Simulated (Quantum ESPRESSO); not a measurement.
# Strain and the band edges of MgH2 (invented, CdI2 type), part 2 of 3

What does a small strain do to the gap and valleys of MgH2 (invented, CdI2 type)? The cell was relaxed beforehand at this level; its volume lies 23.4 % under that of the starting entry.

Quantum ESPRESSO 7.5; DFT LDA, scalar-relativistic, plane waves, GBRV ultrasoft pseudopotentials.

So far. Step 2 (Ground state): At this level the gap is 3.65 eV on the k-mesh of the self-consistent run, which can miss the band edges. Step 3 (Effective masses): The refined gap is 3.488 eV, 165 meV under the value on the ground-state mesh, which misses an extremum.

## (8) Ground state of the strained cell: along x, +1 %

A stretch along x gives the potentials and stresses for that axis.

The cell differs from the one that the last finished run ended in (a 2.937 → 2.997 Å, b 2.937 → 2.975 Å, c 4.142 → 4.184 Å, γ 120.0 → 120.2°).

Contents of relax.in:

```
&CONTROL
  calculation   = 'relax'
  prefix        = 'x'
  outdir        = './tmp'
  pseudo_dir    = './pseudo'
  tprnfor       = .true.
  tstress       = .true.
  forc_conv_thr = 1.5d-04
  etot_conv_thr = 1.0d-06
  nstep         = 40
/
&SYSTEM
  ibrav       = 0
  nat         = 3
  ntyp        = 2
  ecutwfc     = 45.0
  ecutrho     = 270.0
  occupations = 'fixed'
  nbnd        = 8
/
&ELECTRONS
  conv_thr         = 1.0d-10
  mixing_beta      = 0.7
  electron_maxstep = 100
/
&IONS
/
ATOMIC_SPECIES
 Mg     24.3050  Mg.upf
 H       1.0080  H.upf
CELL_PARAMETERS angstrom
     2.996794164    0.000000000    0.000000000
    -1.498397082    2.569603838    0.000000000
     0.000000000    0.000000000    4.183560122
ATOMIC_POSITIONS crystal
 Mg     0.000000000   0.000000000   0.000000000
 H      0.333333333   0.666666667   0.223590571
 H      0.666666667   0.333333333   0.776409429
K_POINTS automatic
 6 6 4 0 0 0
```

On the command line:

```
$ OMP_NUM_THREADS=1 mpirun -n 4 pw.x -nk 4 -in relax.in > relax.out
```

What it wrote:

```text
[banner, memory and clock lines left out]
Program PWSCF v.7.5

     Message from routine setup:
     using ibrav=0 with symmetry is DISCOURAGED, use correct ibrav instead

     G-vector sticks info

     bravais-lattice index     =            0
     lattice parameter (alat)  =       5.6631  a.u.
     unit-cell volume          =     217.4031 (a.u.)^3
     number of atoms/cell      =            3
     number of atomic types    =            2
     number of electrons       =        12.00
[...]
bfgs converged in   7 scf cycles and   6 bfgs steps
     (criteria: energy <  1.0E-06 Ry, force <  1.5E-04 Ry/Bohr)

     End of BFGS Geometry Optimization

     Final energy             =    -127.3888883075 Ry

     File ./tmp/x.bfgs deleted, as requested
Begin final coordinates

ATOMIC_POSITIONS (crystal)
[...]
H                0.3334642457        0.6669284924        0.2223641815
H                0.6665357543        0.3330715076        0.7776358185
End final coordinates

     XML data file, charge density, pseudopotentials, collected wavefunctions
[key lines of the parts left out:]
!    total energy              =    -127.38888831 Ry
convergence has been achieved in   5 iterations
```

Wall time 8.3 s (4 MPI ranks of Intel Xeon Platinum 8488C (Sapphire Rapids), shared host); peak memory 0.16 GiB.

Relaxation path:

```tsv
step	energy less that of the first step (eV)	largest force (eV/Å)
1	0.0000	0.0203
2	0.0000	0.0187
3	0.0000	0.0169
4	-0.0001	0.0142
5	-0.0001	0.0101
6	-0.0001	0.0040
7	-0.0001	0.0001
```

The relaxed structure:

```
CELL_PARAMETERS angstrom
2.99679 0.00000 0.00000
-1.49840 2.56960 0.00000
0.00000 0.00000 4.18356
ATOMIC_POSITIONS crystal
Mg 0.00000 0.00000 0.00000
H 0.33346 0.66693 0.22236
H 0.66654 0.33307 0.77764
```

From the first step to the last the energy fell by 0.000 eV, and the largest move was 0.005 Å (H2 and 1 other atom alike).

## (9) Strained cell: along x, +1 %

Contents of bands.in:

```
&CONTROL
  verbosity = 'high'
  calculation   = 'bands'
  prefix        = 'x'
  outdir        = './tmp'
  pseudo_dir    = './pseudo'
/
&SYSTEM
  nbnd = 12
  ibrav       = 0
  nat         = 3
  ntyp        = 2
  ecutwfc     = 45.0
  ecutrho     = 270.0
  occupations = 'fixed'
/
&ELECTRONS
  diago_full_acc = .true.
  diago_thr_init = 1.0d-9
  conv_thr         = 1.0d-10
  mixing_beta      = 0.7
  electron_maxstep = 100
/
ATOMIC_SPECIES
 Mg     24.3050  Mg.upf
 H       1.0080  H.upf
CELL_PARAMETERS angstrom
     2.996794164    0.000000000    0.000000000
    -1.498397082    2.569603838    0.000000000
     0.000000000    0.000000000    4.183560122
ATOMIC_POSITIONS crystal
 Mg     0.000000000   0.000000000   0.000000000
 H      0.333464246   0.666928492   0.222364182
 H      0.666535754   0.333071508   0.777635818
K_POINTS crystal
 10
  -0.446057312  0.446057312  0.386753059 1
   0.000000000 -0.446057312  0.386753059 1
  -0.446057312  0.000000000 -0.386753059 1
   0.333333333  0.333333333  0.000000000 1
  -0.369112957  0.184922847  0.000012664 1
  -0.184190111 -0.184922847  0.000012664 1
  -0.369112957  0.184190111 -0.000012664 1
  -0.184190111  0.369112957 -0.000012664 1
  -0.184922847 -0.184190111 -0.000012664 1
   0.184922847 -0.369112957 -0.000012664 1
```

On the command line:

```
$ OMP_NUM_THREADS=1 mpirun -n 4 pw.x -nk 4 -in bands.in > bands.out
```

What it wrote:

```text
[banner, memory and clock lines left out]
Program PWSCF v.7.5

     Atomic positions and unit cell read from directory:
     ./tmp/x.save/

     Message from routine setup:
     using ibrav=0 with symmetry is DISCOURAGED, use correct ibrav instead

     G-vector sticks info

     bravais-lattice index     =            0
     lattice parameter (alat)  =       5.6631  a.u.
     unit-cell volume          =     217.4031 (a.u.)^3
     number of atoms/cell      =            3
     number of atomic types    =            2
     number of electrons       =        12.00
[...]
12.6997  12.8783  14.5504  16.0936

          k =-0.4461-0.2601-0.2770 (  1105 PWs)   bands (ev):

   -71.8000 -39.2643 -39.2543 -39.2215  -1.3105   0.2642   4.7565   6.5175
    12.8395  13.1267  14.7151  16.3195

          k = 0.3333 0.5831 0.0000 (  1134 PWs)   bands (ev):

   -71.7990 -39.2530 -39.2490 -39.2482  -0.2280  -0.1842   5.3311   8.9083
     8.9396  11.7415  13.4650  13.5296

     [... levels at further points cut ...]
          k = 0.1849-0.3226-0.0000 (  1108 PWs)   bands (ev):

   -71.8013 -39.2559 -39.2467 -39.2225  -3.3947   1.3272   7.7694   7.8762
     9.5373  12.9929  14.9388  17.9440

     XML data file, pseudopotentials, collected wavefunctions
```

It took 1.9 s on 4 MPI ranks; peak memory 0.16 GiB.

From the highest filled level of the list; bands 1 to 6 are filled. Levels at the listed points:

```tsv
k1	k2	k3	band 4 (eV)	band 5 (eV)	band 6 (eV)	band 7 (eV)	band 8 (eV)	band 9 (eV)
-0.4461	0.4461	0.3868	-40.55	-2.638	-1.063	3.429	5.19	11.51
0	-0.4461	0.3868	-40.55	-2.584	-1.016	3.506	5.281	11.37
-0.4461	0	-0.3868	-40.55	-2.638	-1.063	3.429	5.19	11.51
0.3333	0.3333	0	-40.58	-1.555	-1.512	4.004	7.581	7.612
-0.3691	0.1849	0	-40.55	-4.752	-0.0157	6.465	6.485	8.186
-0.1842	-0.1849	0	-40.55	-4.722	0	6.45	6.541	8.21
-0.3691	0.1842	0	-40.55	-4.752	-0.0157	6.465	6.485	8.186
-0.1842	0.3691	0	-40.55	-4.722	0	6.45	6.541	8.21
-0.1849	-0.1842	0	-40.55	-4.722	-1.00e-4	6.442	6.549	8.21
0.1849	-0.3691	0	-40.55	-4.722	-1.00e-4	6.442	6.549	8.21
```

## (10) Ground state of the strained cell: along x, -1 %

The opposite sign, so that central differences cancel the even orders.

The cell differs from the one that the last finished run ended in (a 2.997 → 2.937 Å, b 2.975 → 2.960 Å, γ 120.2 → 119.8°).

Changes to relax.in since step 8:

```diff
@@ -31,4 +31,4 @@
 CELL_PARAMETERS angstrom
-     2.996794164    0.000000000    0.000000000
-    -1.498397082    2.569603838    0.000000000
+     2.937451705    0.000000000    0.000000000
+    -1.468725852    2.569603838    0.000000000
      0.000000000    0.000000000    4.183560122
```

On the command line:

```
$ OMP_NUM_THREADS=1 mpirun -n 4 pw.x -nk 4 -in relax.in > relax.out
```

What it wrote:

```text
[banner, memory and clock lines left out]
Program PWSCF v.7.5

     Message from routine setup:
     using ibrav=0 with symmetry is DISCOURAGED, use correct ibrav instead

     G-vector sticks info

     bravais-lattice index     =            0
     lattice parameter (alat)  =       5.5510  a.u.
     unit-cell volume          =     213.0981 (a.u.)^3
     number of atoms/cell      =            3
     number of atomic types    =            2
     number of electrons       =        12.00
[...]
bfgs converged in   7 scf cycles and   6 bfgs steps
     (criteria: energy <  1.0E-06 Ry, force <  1.5E-04 Ry/Bohr)

     End of BFGS Geometry Optimization

     Final energy             =    -127.3888637869 Ry

     File ./tmp/x.bfgs deleted, as requested
Begin final coordinates

ATOMIC_POSITIONS (crystal)
[...]
H                0.3331554631        0.6663109271        0.2247756002
H                0.6668445369        0.3336890729        0.7752243998
End final coordinates

     XML data file, charge density, pseudopotentials, collected wavefunctions
[key lines of the parts left out:]
!    total energy              =    -127.38886379 Ry
convergence has been achieved in   5 iterations
```

Elapsed: 8.8 s, on 4 MPI ranks; peak memory 0.16 GiB; 34 s of CPU time.

The steps of the relaxation:

```tsv
step	energy less that of the first step (eV)	largest force (eV/Å)
1	0.0000	0.0206
2	0.0000	0.0189
3	0.0000	0.0170
4	-0.0001	0.0141
5	-0.0001	0.0098
6	-0.0001	0.0034
7	-0.0001	0.0004
```

Final coordinates:

```
Mg H
1.0
     2.93745    0.00000    0.00000
    -1.46873    2.56960    0.00000
     0.00000    0.00000    4.18356
Mg H
1 2
Direct
  0.00000 0.00000 0.00000
  0.33316 0.66631 0.22478
  0.66684 0.33369 0.77522
```

First to last step the energy falls by 0.000 eV; the largest move, 0.005 Å, is that of H2 and 1 other atom alike.

## (11) Strained cell: along x, -1 %

Changes to bands.in since step 9:

```diff
@@ -27,4 +27,4 @@
 CELL_PARAMETERS angstrom
-     2.996794164    0.000000000    0.000000000
-    -1.498397082    2.569603838    0.000000000
+     2.937451705    0.000000000    0.000000000
+    -1.468725852    2.569603838    0.000000000
      0.000000000    0.000000000    4.183560122
@@ -32,4 +32,4 @@
  Mg     0.000000000   0.000000000   0.000000000
- H      0.333464246   0.666928492   0.222364182
- H      0.666535754   0.333071508   0.777635818
+ H      0.333155463   0.666310927   0.224775600
+ H      0.666844537   0.333689073   0.775224400
 K_POINTS crystal
```

On the command line:

```
$ OMP_NUM_THREADS=1 mpirun -n 4 pw.x -nk 4 -in bands.in > bands.out
```

What it wrote:

```text
[banner, memory and clock lines left out]
Program PWSCF v.7.5

     Atomic positions and unit cell read from directory:
     ./tmp/x.save/

     Message from routine setup:
     using ibrav=0 with symmetry is DISCOURAGED, use correct ibrav instead

     G-vector sticks info

     bravais-lattice index     =            0
     lattice parameter (alat)  =       5.5510  a.u.
     unit-cell volume          =     213.0981 (a.u.)^3
     number of atoms/cell      =            3
     number of atomic types    =            2
     number of electrons       =        12.00
[...]
13.2171  13.5774  15.0292  16.7258

          k =-0.4461-0.2550-0.2716 (  1084 PWs)   bands (ev):

   -71.6319 -39.1039 -39.0842 -39.0563  -1.1654   0.3992   4.9535   6.7258
    13.0745  13.3230  14.8702  16.4926

          k = 0.3333 0.5716 0.0000 (  1108 PWs)   bands (ev):

   -71.6310 -39.0865 -39.0855 -39.0821  -0.1004  -0.0548   5.5811   9.0151
     9.0481  11.9520  13.6348  13.6995

     [... levels at further points cut ...]
          k = 0.1849-0.3163-0.0000 (  1084 PWs)   bands (ev):

   -71.6337 -39.0866 -39.0821 -39.0567  -3.3430   1.4048   7.9425   8.0432
     9.7011  13.2251  15.2169  18.2009

     XML data file, pseudopotentials, collected wavefunctions
```

It took 2.2 s on 4 MPI ranks; peak memory 0.16 GiB.

From the highest filled level of the list; bands 1 to 6 are filled. Levels at the listed points:

```tsv
k1	k2	k3	band 4 (eV)	band 5 (eV)	band 6 (eV)	band 7 (eV)	band 8 (eV)	band 9 (eV)
-0.4461	0.4461	0.3868	-40.48	-2.587	-1.022	3.532	5.304	11.65
0	-0.4461	0.3868	-40.48	-2.643	-1.071	3.452	5.212	11.8
-0.4461	0	-0.3868	-40.48	-2.587	-1.022	3.532	5.304	11.65
0.3333	0.3333	0	-40.5	-1.522	-1.476	4.159	7.593	7.626
-0.3691	0.1849	0	-40.48	-4.734	0	6.575	6.614	8.301
-0.1842	-0.1849	0	-40.48	-4.765	-0.017	6.513	6.629	8.28
-0.3691	0.1842	0	-40.48	-4.734	0	6.575	6.614	8.301
-0.1842	0.3691	0	-40.48	-4.765	-0.017	6.513	6.629	8.28
-0.1849	-0.1842	0	-40.48	-4.765	-0.0169	6.521	6.622	8.279
0.1849	-0.3691	0	-40.48	-4.765	-0.0169	6.521	6.622	8.279
```

## (12) Ground state of the strained cell: along z, +1 %

A stretch along z gives the potentials and stresses for that axis.

The cell differs from the one that the last finished run ended in (a 2.937 → 2.967 Å, b 2.960 → 2.967 Å, c 4.184 → 4.225 Å, γ 119.8 → 120.0°).

Changes to relax.in since step 10:

```diff
@@ -31,5 +31,5 @@
 CELL_PARAMETERS angstrom
-     2.937451705    0.000000000    0.000000000
-    -1.468725852    2.569603838    0.000000000
-     0.000000000    0.000000000    4.183560122
+     2.967122935    0.000000000    0.000000000
+    -1.483561467    2.569603838    0.000000000
+     0.000000000    0.000000000    4.225395723
 ATOMIC_POSITIONS crystal
```

On the command line:

```
$ OMP_NUM_THREADS=1 mpirun -n 4 pw.x -nk 4 -in relax.in > relax.out
```

What it wrote:

```text
[banner, memory and clock lines left out]
Program PWSCF v.7.5

     Message from routine setup:
     using ibrav=0 with symmetry is DISCOURAGED, use correct ibrav instead

     G-vector sticks info

     bravais-lattice index     =            0
     lattice parameter (alat)  =       5.6070  a.u.
     unit-cell volume          =     217.4031 (a.u.)^3
     number of atoms/cell      =            3
     number of atomic types    =            2
     number of electrons       =        12.00
[...]
bfgs converged in   7 scf cycles and   6 bfgs steps
     (criteria: energy <  1.0E-06 Ry, force <  1.5E-04 Ry/Bohr)

     End of BFGS Geometry Optimization

     Final energy             =    -127.3889577245 Ry

     File ./tmp/x.bfgs deleted, as requested
Begin final coordinates

ATOMIC_POSITIONS (crystal)
[...]
H                0.3333333330        0.6666666670        0.2215058508
H                0.6666666670        0.3333333330        0.7784941492
End final coordinates

     XML data file, charge density, pseudopotentials, collected wavefunctions
[key lines of the parts left out:]
!    total energy              =    -127.38895772 Ry
convergence has been achieved in   5 iterations
```

Elapsed: 6.1 s, on 4 MPI ranks; peak memory 0.16 GiB; 23 s of CPU time.

## (13) Strained cell: along z, +1 %

Changes to bands.in since step 11:

```diff
@@ -27,9 +27,9 @@
 CELL_PARAMETERS angstrom
-     2.937451705    0.000000000    0.000000000
-    -1.468725852    2.569603838    0.000000000
-     0.000000000    0.000000000    4.183560122
+     2.967122935    0.000000000    0.000000000
+    -1.483561467    2.569603838    0.000000000
+     0.000000000    0.000000000    4.225395723
 ATOMIC_POSITIONS crystal
  Mg     0.000000000   0.000000000   0.000000000
- H      0.333155463   0.666310927   0.224775600
- H      0.666844537   0.333689073   0.775224400
+ H      0.333333333   0.666666667   0.221505851
+ H      0.666666667   0.333333333   0.778494149
 K_POINTS crystal
```

On the command line:

```
$ OMP_NUM_THREADS=1 mpirun -n 4 pw.x -nk 4 -in bands.in > bands.out
```

What it wrote:

```text
[banner, memory and clock lines left out]
Program PWSCF v.7.5

     Atomic positions and unit cell read from directory:
     ./tmp/x.save/

     Message from routine setup:
     using ibrav=0 with symmetry is DISCOURAGED, use correct ibrav instead

     G-vector sticks info

     bravais-lattice index     =            0
     lattice parameter (alat)  =       5.6070  a.u.
     unit-cell volume          =     217.4031 (a.u.)^3
     number of atoms/cell      =            3
     number of atomic types    =            2
     number of electrons       =        12.00
[...]
12.8553  13.1351  14.6928  16.3583

          k =-0.4461-0.2575-0.2716 (  1106 PWs)   bands (ev):

   -71.7943 -39.2623 -39.2474 -39.2174  -1.3236   0.2620   4.7930   6.5604
    12.8553  13.1351  14.6928  16.3583

          k = 0.3333 0.5774 0.0000 (  1134 PWs)   bands (ev):

   -71.7934 -39.2458 -39.2457 -39.2457  -0.2037  -0.2037   5.4178   8.8364
     8.8364  11.6622  13.4491  13.4491

     [... levels at further points cut ...]
          k = 0.1849-0.3194-0.0000 (  1104 PWs)   bands (ev):

   -71.7959 -39.2492 -39.2430 -39.2180  -3.4182   1.2541   7.7891   7.8366
     9.5156  12.9698  14.9144  17.9588

     XML data file, pseudopotentials, collected wavefunctions
```

It took 2 s on 4 MPI ranks; peak memory 0.16 GiB; 6.7 s of CPU time.

From the highest filled level of the list; bands 1 to 6 are filled. Levels at the listed points:

```tsv
k1	k2	k3	band 4 (eV)	band 5 (eV)	band 6 (eV)	band 7 (eV)	band 8 (eV)	band 9 (eV)
-0.4461	0.4461	0.3868	-40.47	-2.578	-0.9921	3.539	5.306	11.6
0	-0.4461	0.3868	-40.47	-2.578	-0.9921	3.539	5.306	11.6
-0.4461	0	-0.3868	-40.47	-2.578	-0.9921	3.539	5.306	11.6
0.3333	0.3333	0	-40.5	-1.458	-1.458	4.164	7.582	7.582
-0.3691	0.1849	0	-40.47	-4.672	0	6.535	6.582	8.261
-0.1842	-0.1849	0	-40.47	-4.672	0	6.535	6.582	8.261
-0.3691	0.1842	0	-40.47	-4.672	0	6.535	6.582	8.261
-0.1842	0.3691	0	-40.47	-4.672	0	6.535	6.582	8.261
-0.1849	-0.1842	0	-40.47	-4.672	0	6.535	6.582	8.261
0.1849	-0.3691	0	-40.47	-4.672	0	6.535	6.582	8.261
```

## (14) Ground state of the strained cell: along z, -1 %

The opposite sign, so that central differences cancel the even orders.

The cell differs from the one that the last finished run ended in (c 4.225 → 4.142 Å).

Changes to relax.in since step 12:

```diff
@@ -33,3 +33,3 @@
     -1.483561467    2.569603838    0.000000000
-     0.000000000    0.000000000    4.225395723
+     0.000000000    0.000000000    4.141724521
 ATOMIC_POSITIONS crystal
```

On the command line:

```
$ OMP_NUM_THREADS=1 mpirun -n 4 pw.x -nk 4 -in relax.in > relax.out
```

What it wrote:

```text
[banner, memory and clock lines left out]
Program PWSCF v.7.5

     Message from routine setup:
     using ibrav=0 with symmetry is DISCOURAGED, use correct ibrav instead

     G-vector sticks info

     bravais-lattice index     =            0
     lattice parameter (alat)  =       5.6070  a.u.
     unit-cell volume          =     213.0981 (a.u.)^3
     number of atoms/cell      =            3
     number of atomic types    =            2
     number of electrons       =        12.00
[...]
bfgs converged in   7 scf cycles and   6 bfgs steps
     (criteria: energy <  1.0E-06 Ry, force <  1.5E-04 Ry/Bohr)

     End of BFGS Geometry Optimization

     Final energy             =    -127.3889458978 Ry

     File ./tmp/x.bfgs deleted, as requested
Begin final coordinates

ATOMIC_POSITIONS (crystal)
[...]
H                0.3333333330        0.6666666670        0.2256281260
H                0.6666666670        0.3333333330        0.7743718740
End final coordinates

     XML data file, charge density, pseudopotentials, collected wavefunctions
[key lines of the parts left out:]
!    total energy              =    -127.38894590 Ry
convergence has been achieved in   5 iterations
```

It took 6.3 s on 4 MPI ranks; peak memory 0.16 GiB.

[end of part 2 of 3]

[Launcher and loader lines and one remark on files are left out of these logs.]

[Logs are printed without paths, hosts, clocks, repeated set-up lines and the standing remarks that a program may print on its own settings, such as how far it seeks lower states.]

[Hosts, paths, dates, database ids (printed as entryN), source tags and the programs' standing remarks are cut or masked in the printed files.]
